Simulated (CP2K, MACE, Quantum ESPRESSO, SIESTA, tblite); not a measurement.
# How strongly do the parts of twisted Ti2CO2 MXene bilayer, 38.21° (70 atoms) bind? Programs compared

Aim: the interaction energy between the parts of twisted Ti2CO2 MXene bilayer, 38.21° (70 atoms) at a plane-wave level, and what other programs and methods make of it.

Results are calculated, not measured.

### 1. The cell

The cell holds 70 atoms (14 C, 28 Ti and 28 O), with edges of 8.02, 8.02 and 25.59 Å. Recipe: Ti2CO2 MXene (a = 3.03 Å) under Ti2CO2 MXene (a = 3.03 Å), bilayer, commensurate cell of 7 unit cells a layer, twist 38.21 deg; facing planes 2.71 Å apart; 14 Å of vacuum; layers as built, displaced by a Gaussian of 0.01 Å. Regions: layer 1, 35 atoms; layer 2, 35 atoms.

### 2. The reference input

Quantum ESPRESSO 7.5: Kohn-Sham DFT, PBE+D3(BJ), SSSP efficiency 1.3.0 pseudopotentials, plane waves. Its input, pw.in, for the unchanged cell:

```
&control
  calculation = 'scf'
  pseudo_dir = './pseudo'
  outdir = './tmp'
  disk_io = 'none'
  tprnfor = .true.
/
&system
  ibrav = 0
  nat = 70
  ntyp = 3
  ecutwfc = 60
  ecutrho = 480
  nosym = .true.
  occupations = 'smearing'
  smearing = 'fd'
  degauss = 0.003675
  vdw_corr = 'dft-d3'
  dftd3_version = 4
  dftd3_threebody = .false.
/
&electrons
  conv_thr = 3.5e-07
  electron_maxstep = 100
  mixing_beta = 0.2
  mixing_mode = 'local-TF'
  diagonalization = 'david'
/
ATOMIC_SPECIES
C 12.011 C.upf
Ti 47.867 Ti.upf
O 15.999 O.upf
CELL_PARAMETERS angstrom
8.01660 0.00000 0.00000
-4.00830 6.94258 0.00000
0.00000 0.00000 25.59000
ATOMIC_POSITIONS crystal
C 0.99938 0.99740 0.36049
Ti 0.19145 0.23786 0.41153
Ti 0.23580 0.04488 0.30870
O 0.23976 0.04898 0.44750
[... 64 atom lines left out ...]
O 0.95102 0.76169 0.72561
O 0.90682 0.52410 0.55272
K_POINTS gamma
```

```console
$ OMP_NUM_THREADS=1 mpirun -np 4 pw.x -in pw.in > output.txt
```

Elapsed: 9.8 min, on 4 MPI ranks of Arm Neoverse V1, shared host; peak memory 4.8 GiB; 39 min of CPU time.

It converged with an r.m.s. force component of 0.24 eV/Å.

### 3. Levels of theory

Every level solves the same cells as single points, and levels with atom-centred bases add cells with ghost atoms. CPU time is summed over a level's finished runs, on a host shared with the other runs, so it is rough; the force column is the median over cells of the r.m.s. difference of force components from the reference.

```
                level                       basis or training data  k-points  runs finished  CPU time  peak memory (GiB)  force difference (meV/Å)
       QE, PBE+D3(BJ)      plane waves, SSSP efficiency, 60/480 Ry         Γ         3 of 3    74 min                4.8                 reference
CP2K double zeta, LDA  DZVP-MOLOPT-SR, GTH-PADE potentials, 800 Ry         Γ         5 of 5         -                  -                       247
      tblite GFN1-xTB   tight binding with its own dispersion term         Γ         3 of 3         -                  -                       496
    MACE MP-0b2 small           trained on PBE(+U) plane-wave data         -         3 of 3         -                  -                       236
    MACE MPA-0 medium           trained on PBE(+U) plane-wave data         -         3 of 3         -                  -                       180
```

The reference's own r.m.s. force component runs from 235 to 263 meV/Å over these cells.

### 4. Interaction energy

Whole cell less its two parts, each frozen at its place in the whole and solved in the same cell at the same level, so that each level's energy zero cancels. The face is 55.66 Å²; the nearest atoms of the two parts stand 2.79 Å apart. Counterpoise: each part solved again with the other's basis functions left in place, without its atoms.

```csv
level,interaction (eV),per area (meV/Å²),with counterpoise (meV/Å²),pairwise dispersion term (meV/Å²),the rest (meV/Å²),"net force on the upper part, outwards (eV/Å)"
"QE, PBE+D3(BJ)",-1.659,-29.8,-,-35.6,5.8,-0.01
"CP2K double zeta, LDA",-0.537,-9.7,-6.8,-,-,-0.05
tblite GFN1-xTB,-2.760,-49.6,-,-,-,-1.86
MACE MP-0b2 small,-0.365,-6.6,-,-,-,0.12
MACE MPA-0 medium,-1.941,-34.9,-,-,-,1.25
```

The rest is the uncorrected interaction less the dispersion term. Worked for the reference: -64920.8633 eV for the whole, less -32459.5850 and -32459.6189 eV for the parts, leaves -1.6594 eV; over 55.66 Å² that is -29.8 meV/Å², or -0.48 J/m².

### 5. Gaps

Highest filled to lowest empty Kohn-Sham level on the runs' k-points, in eV; a dash marks partly filled levels or a spacing under 0.15 eV.

```csv
level,whole,lower part,upper part
"QE, PBE+D3(BJ)",0.50,0.53,0.57
"CP2K double zeta, LDA",0.43,0.44,0.48
```

### 6. Outcome

With plane waves (PBE+D3(BJ)) the parts bind by 29.8 meV/Å² at this geometry: the dispersion term gives -35.6 and the rest 5.8 meV/Å². Other functionals: CP2K double zeta, LDA -9.7 (-6.8 with counterpoise) meV/Å². The learned potentials give -6.6 (MACE MP-0b2 small) and -34.9 (MACE MPA-0 medium) meV/Å². They carry no dispersion term, so the fair yardstick is the reference without it, 5.8 meV/Å². MACE MP-0b2 small and MACE MPA-0 medium lie over 10 meV/Å² from it.

tblite GFN1-xTB gives -49.6 meV/Å², 1.7 times the reference. The gap of the whole cell runs from 0.43 to 0.50 eV over the DFT levels.

**Limits.** The parts are frozen, so their deformation isn't counted. Without counterpoise, atom-centred bases tend to overbind, since each part borrows the other's functions; counterpoise can overcorrect a small basis. The parts also feel their periodic images across the vacuum, and no dipole correction is made. No level relaxed the geometry, so these aren't equilibrium binding energies. The reference has no spin polarisation, so moments on Ti can't form in it, and no Hubbard term. The reference samples only Γ, in a cell whose shortest periodic width is 7 Å. The reference isn't exact: its cutoffs and mesh weren't converged further here. The learned potentials mimic data converged in k, so the sampling error of the reference's coarse mesh counts against them here, while programs on the same mesh share it. Where levels are smeared, the DFT runs use Fermi–Dirac occupations at 580 K (0.05 eV), and energies are free energies.

[Logs are printed without paths, hosts, clocks, repeated set-up lines and the standing remarks that a program may print on its own settings, such as how far it seeks lower states.]

[Hosts, paths, dates, database ids (printed as entryN), source tags and the programs' standing remarks are cut or masked in the printed files.]
